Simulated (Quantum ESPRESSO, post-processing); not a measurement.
# 2H-WTe2, 1 layer, stepped through biaxial strain, part 7 of 7

Wanted: a table for 2H-WTe2, 1 layer against biaxial strain, and what can be fitted to it.

Quantum ESPRESSO 7.5; plane-wave DFT, PBE, GBRV ultrasoft pseudopotentials.

So far. Step 9 (Relaxation with pw.x, -3 %): The relaxation lowers the energy by 10 meV an atom. Step 12 (Relaxing the ions, 3 %): The relaxation lowers the energy by 8 meV an atom.

### 15. Relaxation with pw.x, 4 %

Level of this step: plane-wave DFT, PBE, GBRV ultrasoft pseudopotentials (Quantum ESPRESSO 7.5).

Contents of m8.relax.in:

```
&control
  prefix = 'm8.relax'
  outdir = './out'
  pseudo_dir = './pseudo'
  nstep = 40
  forc_conv_thr = 0.0003
  calculation = 'relax'
  tstress = .true.
/
&system
  ibrav = 0
  nat = 3
  ntyp = 2
  ecutwfc = 50
  ecutrho = 250
  occupations = 'smearing'
  smearing = 'fd'
  degauss = 0.002
/
&electrons
  conv_thr = 1e-09
  mixing_beta = 0.4
  electron_maxstep = 120
  mixing_mode = 'plain'
/
&ions
/
ATOMIC_SPECIES
  Te  127.6000  te_pbe_v1.uspp.F.UPF
  W   183.8400  w_pbe_v1.2.uspp.F.UPF
CELL_PARAMETERS angstrom
  3.70994728000000 0.00000000000000 0.00000000000000
  -1.85497364000000 3.21290859136000 0.00000000000000
  0.00000000000000 0.00000000000000 18.98363184400000
ATOMIC_POSITIONS crystal
  Te  0.333333333300 0.666666666700 0.404200749900
  W   0.000000000000 0.000000000000 0.500000000000
  Te  0.333333333300 0.666666666700 0.595799250100
K_POINTS automatic
  12 12 1 0 0 0
```

On the command line:

```bash
OMP_NUM_THREADS=1 mpirun -n 4 pw.x -nk 4 -in m8.relax.in > m8.relax.out
```

The log of the run:

```text
[banner, memory and clock lines left out]
Program PWSCF v.7.5 starts
[...]
Message from routine setup:
[...]
number of electrons       =        26.00
     number of Kohn-Sham states=           17
     kinetic-energy cutoff     =      50.0000  Ry
     charge density cutoff     =     250.0000  Ry
[...]
number of k points=    19  Fermi-Dirac smearing, width (Ry)=  0.0020
[...]
Dense  grid:   102055 G-vectors     FFT dimensions: (  36,  36, 192)
[...]
negative rho (up, down):  6.071E-02 0.000E+00
     Starting wfcs are   21 randomized atomic wfcs
[...]
negative rho (up, down):  6.211E-02 0.000E+00
[...]
estimated scf accuracy    <       0.08845452 Ry
[...]
negative rho (up, down):  6.240E-02 0.000E+00
[...]
estimated scf accuracy    <       0.10392905 Ry
[...]
negative rho (up, down):  6.396E-02 0.000E+00
[...]
estimated scf accuracy    <       0.01430830 Ry
[...]
negative rho (up, down):  6.493E-02 0.000E+00
[...]
estimated scf accuracy    <       0.00086047 Ry
[...]
negative rho (up, down):  6.497E-02 0.000E+00
[...]
estimated scf accuracy    <       0.00026687 Ry
[...]
negative rho (up, down):  6.496E-02 0.000E+00
[...]
estimated scf accuracy    <       0.00009117 Ry
[...]
negative rho (up, down):  6.489E-02 0.000E+00
[...]
estimated scf accuracy    <       0.00000635 Ry
[...]
negative rho (up, down):  6.484E-02 0.000E+00
[...]
estimated scf accuracy    <       0.00000090 Ry
[...]
negative rho (up, down):  6.477E-02 0.000E+00
[...]
estimated scf accuracy    <       0.00000007 Ry
[...]
negative rho (up, down):  6.476E-02 0.000E+00
[...]
estimated scf accuracy    <       0.00000005 Ry
[...]
negative rho (up, down):  6.475E-02 0.000E+00
[...]
estimated scf accuracy    <          4.6E-09 Ry
[...]
negative rho (up, down):  6.475E-02 0.000E+00
[...]
the Fermi energy is     0.6934 ev
!    total energy              =    -212.13687408 Ry
     estimated scf accuracy    <          3.0E-11 Ry
     smearing contrib. (-TS)   =      -0.00000000 Ry
     internal energy E=F+TS    =    -212.13687408 Ry
[...]
one-electron contribution =    -721.98485047 Ry
     hartree contribution      =     361.20150313 Ry
     xc contribution           =     -69.95521196 Ry
     ewald contribution        =     218.60168522 Ry
     convergence has been achieved in  12 iterations
     negative rho (up, down):  6.475E-02 0.000E+00
[...]
Total force =     0.038834     Total SCF correction =     0.000003
[...]
negative rho (up, down):  6.475E-02 0.000E+00
[...]
negative rho (up, down):  6.474E-02 0.000E+00
[...]
negative rho (up, down):  6.476E-02 0.000E+00
[...]
estimated scf accuracy    <       0.00009705 Ry
[...]
negative rho (up, down):  6.474E-02 0.000E+00
[...]
estimated scf accuracy    <       0.00018908 Ry
[...]
negative rho (up, down):  6.474E-02 0.000E+00
[...]
estimated scf accuracy    <       0.00000807 Ry
[...]
negative rho (up, down):  6.474E-02 0.000E+00
[...]
estimated scf accuracy    <       0.00000119 Ry
[...]
negative rho (up, down):  6.474E-02 0.000E+00
[...]
estimated scf accuracy    <       0.00000009 Ry
[...]
negative rho (up, down):  6.474E-02 0.000E+00
[...]
estimated scf accuracy    <       0.00000008 Ry
[...]
negative rho (up, down):  6.474E-02 0.000E+00
[...]
estimated scf accuracy    <          2.5E-09 Ry
[...]
negative rho (up, down):  6.474E-02 0.000E+00
[...]
the Fermi energy is     0.6622 ev
!    total energy              =    -212.13819121 Ry
     estimated scf accuracy    <          5.4E-10 Ry
     smearing contrib. (-TS)   =      -0.00000000 Ry
     internal energy E=F+TS    =    -212.13819120 Ry
[...]
one-electron contribution =    -724.65743604 Ry
     hartree contribution      =     362.53041353 Ry
     xc contribution           =     -69.97426560 Ry
     ewald contribution        =     219.96309690 Ry
     convergence has been achieved in   8 iterations
     negative rho (up, down):  6.474E-02 0.000E+00
[...]
Total force =     0.028922     Total SCF correction =     0.000056
[...]
negative rho (up, down):  6.474E-02 0.000E+00
[...]
negative rho (up, down):  6.473E-02 0.000E+00
[...]
negative rho (up, down):  6.474E-02 0.000E+00
[...]
estimated scf accuracy    <       0.00011635 Ry
[...]
negative rho (up, down):  6.473E-02 0.000E+00
[...]
estimated scf accuracy    <       0.00020854 Ry
[...]
negative rho (up, down):  6.473E-02 0.000E+00
[...]
estimated scf accuracy    <       0.00000977 Ry
[...]
negative rho (up, down):  6.472E-02 0.000E+00
[...]
estimated scf accuracy    <       0.00000147 Ry
[...]
negative rho (up, down):  6.473E-02 0.000E+00
[...]
estimated scf accuracy    <       0.00000011 Ry
[...]
negative rho (up, down):  6.473E-02 0.000E+00
[...]
estimated scf accuracy    <       0.00000008 Ry
[...]
negative rho (up, down):  6.473E-02 0.000E+00
[...]
estimated scf accuracy    <          4.2E-09 Ry
[...]
negative rho (up, down):  6.473E-02 0.000E+00
[...]
estimated scf accuracy    <          1.7E-09 Ry
[...]
negative rho (up, down):  6.473E-02 0.000E+00
[...]
the Fermi energy is     0.6259 ev
!    total energy              =    -212.13918555 Ry
     estimated scf accuracy    <          4.2E-11 Ry
     smearing contrib. (-TS)   =      -0.00000000 Ry
     internal energy E=F+TS    =    -212.13918555 Ry
[...]
one-electron contribution =    -727.59825546 Ry
     hartree contribution      =     363.99249437 Ry
     xc contribution           =     -69.99556577 Ry
     ewald contribution        =     221.46214131 Ry
     convergence has been achieved in   9 iterations
     negative rho (up, down):  6.473E-02 0.000E+00
[...]
Total force =     0.017539     Total SCF correction =     0.000015
[...]
negative rho (up, down):  6.473E-02 0.000E+00
[...]
negative rho (up, down):  6.472E-02 0.000E+00
[...]
negative rho (up, down):  6.473E-02 0.000E+00
[...]
estimated scf accuracy    <       0.00026307 Ry
[...]
negative rho (up, down):  6.471E-02 0.000E+00
[...]
estimated scf accuracy    <       0.00046165 Ry
[...]
negative rho (up, down):  6.470E-02 0.000E+00
[...]
estimated scf accuracy    <       0.00001920 Ry
[...]
negative rho (up, down):  6.470E-02 0.000E+00
[...]
estimated scf accuracy    <       0.00000324 Ry
[...]
negative rho (up, down):  6.471E-02 0.000E+00
[...]
estimated scf accuracy    <       0.00000018 Ry
[...]
negative rho (up, down):  6.471E-02 0.000E+00
[...]
estimated scf accuracy    <       0.00000018 Ry
[...]
negative rho (up, down):  6.471E-02 0.000E+00
[...]
estimated scf accuracy    <          2.2E-09 Ry
[...]
negative rho (up, down):  6.471E-02 0.000E+00
[...]
estimated scf accuracy    <          1.2E-09 Ry
[...]
negative rho (up, down):  6.471E-02 0.000E+00
[...]
estimated scf accuracy    <          1.3E-10 Ry
[...]
negative rho (up, down):  6.471E-02 0.000E+00
[...]
the Fermi energy is     0.5681 ev
!    total energy              =    -212.13973775 Ry
     estimated scf accuracy    <          9.5E-11 Ry
     smearing contrib. (-TS)   =      -0.00000000 Ry
     internal energy E=F+TS    =    -212.13973775 Ry
[...]
one-electron contribution =    -732.00966433 Ry
     hartree contribution      =     366.18461986 Ry
     xc contribution           =     -70.02816816 Ry
     ewald contribution        =     223.71347489 Ry
     convergence has been achieved in  10 iterations
     negative rho (up, down):  6.471E-02 0.000E+00
[...]
Total force =     0.000506     Total SCF correction =     0.000024
[...]
negative rho (up, down):  6.471E-02 0.000E+00
[...]
negative rho (up, down):  6.471E-02 0.000E+00
[...]
negative rho (up, down):  6.471E-02 0.000E+00
[...]
estimated scf accuracy    <       0.00000023 Ry
[...]
negative rho (up, down):  6.471E-02 0.000E+00
[...]
estimated scf accuracy    <       0.00000043 Ry
[...]
negative rho (up, down):  6.471E-02 0.000E+00
[...]
estimated scf accuracy    <       0.00000001 Ry
[...]
negative rho (up, down):  6.471E-02 0.000E+00
[...]
estimated scf accuracy    <          2.4E-09 Ry
[...]
negative rho (up, down):  6.471E-02 0.000E+00
[...]
estimated scf accuracy    <          1.0E-10 Ry
[...]
negative rho (up, down):  6.471E-02 0.000E+00
[...]
estimated scf accuracy    <          6.9E-11 Ry
[...]
negative rho (up, down):  6.471E-02 0.000E+00
[...]
the Fermi energy is     0.5698 ev
!    total energy              =    -212.13973819 Ry
     estimated scf accuracy    <          5.6E-13 Ry
     smearing contrib. (-TS)   =      -0.00000000 Ry
     internal energy E=F+TS    =    -212.13973818 Ry
[...]
one-electron contribution =    -731.88567669 Ry
     hartree contribution      =     366.12293191 Ry
     xc contribution           =     -70.02723755 Ry
     ewald contribution        =     223.65024416 Ry
     convergence has been achieved in   7 iterations
     negative rho (up, down):  6.471E-02 0.000E+00
[...]
Total force =     0.000015     Total SCF correction =     0.000001
[...]
negative rho (up, down):  6.471E-02 0.000E+00
[...]
```

Elapsed: 96 s, on 4 MPI ranks of Arm Neoverse V1, shared host; peak memory 1 GiB.

Step by step:

| step | energy less that of the first step (eV) | largest force (eV/Å) |
| --- | --- | --- |
| 1 | 0.0000 | 0.7060 |
| 2 | -0.0179 | 0.5258 |
| 3 | -0.0314 | 0.3189 |
| 4 | -0.0390 | 0.0092 |
| 5 | -0.0390 | 0.0003 |

The atoms that moved most (Å):

| atom | dx | dy | dz | length |
| --- | --- | --- | --- | --- |
| Te1 | 0.000 | 0.000 | 0.054 | 0.054 |
| Te3 | 0.000 | 0.000 | -0.054 | 0.054 |

The relaxed structure:

```
CELL_PARAMETERS angstrom
3.70995 0.00000 0.00000
-1.85497 3.21291 0.00000
0.00000 0.00000 18.98363
ATOMIC_POSITIONS crystal
Te 0.33333 0.66667 0.40704
W 0.00000 0.00000 0.50000
Te 0.33333 0.66667 0.59296
```

The relaxation lowers the energy by 13 meV an atom.

Read from the output:

- free energy: -2886.3082 eV
- Fermi energy: 0.5698 eV

### 16. Self-consistent run, 4 %

Contents of m8.scf.in:

```
&control
  prefix = 'm8.scf'
  outdir = './out'
  pseudo_dir = './pseudo'
  calculation = 'scf'
  tprnfor = .true.
/
&system
  ibrav = 0
  nat = 3
  ntyp = 2
  ecutwfc = 40
  ecutrho = 200
  occupations = 'smearing'
  smearing = 'fd'
  degauss = 0.002
  nbnd = 17
/
&electrons
  conv_thr = 1e-09
  mixing_beta = 0.4
  electron_maxstep = 120
  mixing_mode = 'plain'
/
ATOMIC_SPECIES
  Te  127.6000  te_pbe_v1.uspp.F.UPF
  W   183.8400  w_pbe_v1.2.uspp.F.UPF
CELL_PARAMETERS angstrom
  3.70994728000000 0.00000000000000 0.00000000000000
  -1.85497364000000 3.21290859136000 0.00000000000000
  0.00000000000000 0.00000000000000 18.98363184400000
ATOMIC_POSITIONS crystal
  Te  0.333333333300 0.666666666700 0.407035789100
  W   0.000000000000 0.000000000000 0.500000000000
  Te  0.333333333300 0.666666666700 0.592964210900
K_POINTS automatic
  12 12 1 0 0 0
```

On the command line:

```bash
OMP_NUM_THREADS=1 mpirun -n 4 pw.x -nk 4 -in m8.scf.in > m8.scf.out
```

The log of the run:

```text
[banner, memory and clock lines left out]
Program PWSCF v.7.5 starts
[...]
Message from routine setup:
[...]
number of electrons       =        26.00
     number of Kohn-Sham states=           17
     kinetic-energy cutoff     =      40.0000  Ry
     charge density cutoff     =     200.0000  Ry
[...]
number of k points=    19  Fermi-Dirac smearing, width (Ry)=  0.0020
[...]
Dense  grid:    72965 G-vectors     FFT dimensions: (  32,  32, 162)
[...]
negative rho (up, down):  6.610E-02 0.000E+00
     Starting wfcs are   21 randomized atomic wfcs
[...]
negative rho (up, down):  6.731E-02 0.000E+00
[...]
estimated scf accuracy    <       0.08498031 Ry
[...]
negative rho (up, down):  6.752E-02 0.000E+00
[...]
estimated scf accuracy    <       0.08885848 Ry
[...]
negative rho (up, down):  6.861E-02 0.000E+00
[...]
estimated scf accuracy    <       0.01204578 Ry
[...]
negative rho (up, down):  6.925E-02 0.000E+00
[...]
estimated scf accuracy    <       0.00076062 Ry
[...]
negative rho (up, down):  6.930E-02 0.000E+00
[...]
estimated scf accuracy    <       0.00022014 Ry
[...]
negative rho (up, down):  6.929E-02 0.000E+00
[...]
estimated scf accuracy    <       0.00007146 Ry
[...]
negative rho (up, down):  6.924E-02 0.000E+00
[...]
estimated scf accuracy    <       0.00000480 Ry
[...]
negative rho (up, down):  6.919E-02 0.000E+00
[...]
estimated scf accuracy    <       0.00000082 Ry
[...]
negative rho (up, down):  6.913E-02 0.000E+00
[...]
estimated scf accuracy    <       0.00000003 Ry
[...]
negative rho (up, down):  6.913E-02 0.000E+00
[...]
estimated scf accuracy    <       0.00000002 Ry
[...]
negative rho (up, down):  6.912E-02 0.000E+00
[...]
estimated scf accuracy    <          3.1E-09 Ry
[...]
negative rho (up, down):  6.912E-02 0.000E+00
[...]
the Fermi energy is     0.5693 ev
!    total energy              =    -212.13451903 Ry
     estimated scf accuracy    <          4.5E-11 Ry
     smearing contrib. (-TS)   =      -0.00000000 Ry
     internal energy E=F+TS    =    -212.13451903 Ry
[...]
one-electron contribution =    -731.86870015 Ry
     hartree contribution      =     366.11188010 Ry
     xc contribution           =     -70.02794322 Ry
     ewald contribution        =     223.65024424 Ry
     convergence has been achieved in  12 iterations
     negative rho (up, down):  6.912E-02 0.000E+00
[...]
Total force =     0.000100     Total SCF correction =     0.000010
[...]
```

Run time: 18 s. Hardware: 4 MPI ranks; peak memory 0.64 GiB.

This step gave:

| Item | Value |
| --- | --- |
| free energy | -2886.2372 eV |
| Fermi energy | 0.5693 eV |
| valence top, on the run's zero | 0.2140 eV |
| conduction bottom, on the run's zero | 0.9240 eV |
| gap by band count | 0.7100 eV |

### 17. SCF with pw.x, 4 %

Level of this step: plane-wave DFT, PBE, PseudoDojo fully relativistic norm-conserving pseudopotentials (Quantum ESPRESSO 7.5).

m8.soc.in is the input of step 16 with these lines changed:

```diff
@@ -1,3 +1,3 @@
 &control
-  prefix = 'm8.scf'
+  prefix = 'm8.soc'
   outdir = './out'
@@ -11,4 +11,4 @@
   ntyp = 2
-  ecutwfc = 40
-  ecutrho = 200
+  ecutwfc = 68
+  ecutrho = 272
   occupations = 'smearing'
@@ -16,6 +16,8 @@
   degauss = 0.002
-  nbnd = 17
+  noncolin = .true.
+  lspinorb = .true.
+  nbnd = 52
 /
 &electrons
-  conv_thr = 1e-09
+  conv_thr = 1e-07
   mixing_beta = 0.4
@@ -25,4 +27,4 @@
 ATOMIC_SPECIES
-  Te  127.6000  te_pbe_v1.uspp.F.UPF
-  W   183.8400  w_pbe_v1.2.uspp.F.UPF
+  Te  127.6000  Te.dojo-fr-pbe-0.4-standard.upf
+  W   183.8400  W.dojo-fr-pbe-0.4-standard.upf
 CELL_PARAMETERS angstrom
@@ -36,2 +38,2 @@
 K_POINTS automatic
-  12 12 1 0 0 0
+  6 6 1 0 0 0
```

On the command line:

```bash
OMP_NUM_THREADS=1 mpirun -n 4 pw.x -nk 2 -in m8.soc.in > m8.soc.out
```

The log of the run:

```text
[banner, memory and clock lines left out]
Program PWSCF v.7.5 starts
[...]
Message from routine setup:
[...]
number of electrons       =        46.00
     number of Kohn-Sham states=           52
     kinetic-energy cutoff     =      68.0000  Ry
     charge density cutoff     =     272.0000  Ry
[...]
number of k points=     7  Fermi-Dirac smearing, width (Ry)=  0.0020
[...]
Dense  grid:   115749 G-vectors     FFT dimensions: (  40,  40, 192)
[...]
negative rho (up, down):  7.180E-05 0.000E+00
     Starting wfcs are   56 randomized atomic wfcs
[...]
negative rho (up, down):  3.967E-05 0.000E+00
[...]
estimated scf accuracy    <       0.09188913 Ry
[...]
negative rho (up, down):  3.064E-05 0.000E+00
[...]
estimated scf accuracy    <       0.12344817 Ry
[...]
negative rho (up, down):  7.765E-06 0.000E+00
[...]
estimated scf accuracy    <       0.00665427 Ry
[...]
negative rho (up, down):  1.771E-06 0.000E+00
[...]
estimated scf accuracy    <       0.00192651 Ry
[...]
negative rho (up, down):  1.635E-07 0.000E+00
[...]
estimated scf accuracy    <       0.00028691 Ry
[...]
estimated scf accuracy    <       0.00000406 Ry
[...]
estimated scf accuracy    <       0.00000613 Ry
[...]
estimated scf accuracy    <       0.00000011 Ry
[...]
the Fermi energy is     1.5672 ev
!    total energy              =    -571.23989907 Ry
     estimated scf accuracy    <       0.00000001 Ry
     smearing contrib. (-TS)   =      -0.00000136 Ry
     internal energy E=F+TS    =    -571.23989771 Ry
[...]
one-electron contribution =   -2119.98370835 Ry
     hartree contribution      =    1059.59839956 Ry
     xc contribution           =    -131.59352036 Ry
     ewald contribution        =     620.73893143 Ry
     convergence has been achieved in   9 iterations
[...]
Total force =     0.000051     Total SCF correction =     0.000774
[...]
```

The job ended after 71 s (4 MPI ranks; peak memory 0.95 GiB; 4.7 min of CPU time).

This step gave:

* free energy: -7772.1148 eV
* Fermi energy: 1.567 eV
* valence top, on the run's zero: 1.370 eV
* conduction bottom, on the run's zero: 1.771 eV
* gap by band count: 0.4004 eV

### 18. The series side by side

The series in one table, energies over the lowest:

| biaxial strain | energy (eV) | gap along the path (eV) | upper vacuum level over the valence top of the mesh (eV) | lower vacuum level over that top (eV) | gap with spin-orbit coupling (eV) |
| --- | --- | --- | --- | --- | --- |
| -4 % | 0.1298 | 1.092 | 4.5 | 4.5 | 0.7977 |
| -3 % | 0.0726 | 1.133 | 4.528 | 4.529 | 0.8262 |
| -2 % | 0.0325 | 1.174 | 4.561 | 4.561 | 0.8537 |
| -1 % | 0.0087 | 1.155 | 4.598 | 4.598 | 0.8314 |
| 0 % | 0.0000 | 1.043 | 4.638 | 4.638 | 0.7271 |
| 1 % | 0.0056 | 0.9437 | 4.682 | 4.682 | 0.631 |
| 2 % | 0.0247 | 0.8551 | 4.729 | 4.729 | 0.5445 |
| 3 % | 0.0566 | 0.7773 | 4.78 | 4.78 | 0.4678 |
| 4 % | 0.1006 | 0.71 | 4.832 | 4.832 | 0.4006 |

### 19. Worked from the printed numbers

A parabola through the energies within ±2 % has E = 71.52 eV × ε² -0.189 eV × ε; for the curvature, over A = 11.020 Å² this is 71.52 × 1/11.020 × 16.02 = 104 N/m.

### 20. Results

```
C11 + C12                                                               : 104 N/m
gap along the path, at -4 % and at 4 %                                  : 1.09, 0.71 eV
upper vacuum level over the valence top of the mesh, at -4 % and at 4 % : 4.50, 4.83 eV
lower vacuum level over that top, at -4 % and at 4 %                    : 4.50, 4.83 eV
gap with spin-orbit coupling, at -4 % and at 4 %                        : 0.80, 0.40 eV
```

What this shows: The series holds 9 members; C11 + C12: 104 N/m (PBE, GBRV ultrasoft). The energy is lowest near zero strain. From -4 % to 4 % the gap along the path goes from 1.09 to 0.71 eV by way of 1.17 at -2 %. From -4 % to 4 % the upper vacuum level over the valence top of the mesh rises from 4.50 to 4.83 eV. From -4 % to 4 % the lower vacuum level over that top rises from 4.50 to 4.83 eV. From -4 % to 4 % the gap with spin-orbit coupling goes from 0.80 to 0.40 eV by way of 0.85 at -2 %. Semilocal gaps are too small; the 1×1 cell can't ripple over many cells under compression as a free sheet would.

[Logs are printed without paths, hosts, clocks, repeated set-up lines and the standing remarks that a program may print on its own settings, such as how far it seeks lower states.]

[Hosts, paths, dates, database ids (printed as entryN), source tags and the programs' standing remarks are cut or masked in the printed files.]

[Maps of the electrostatic potential energy from the unnamed code leave out the sawtooth potential of an applied field or a dipole correction, so their vacuum need not be flat; planar profiles and work functions include it.]
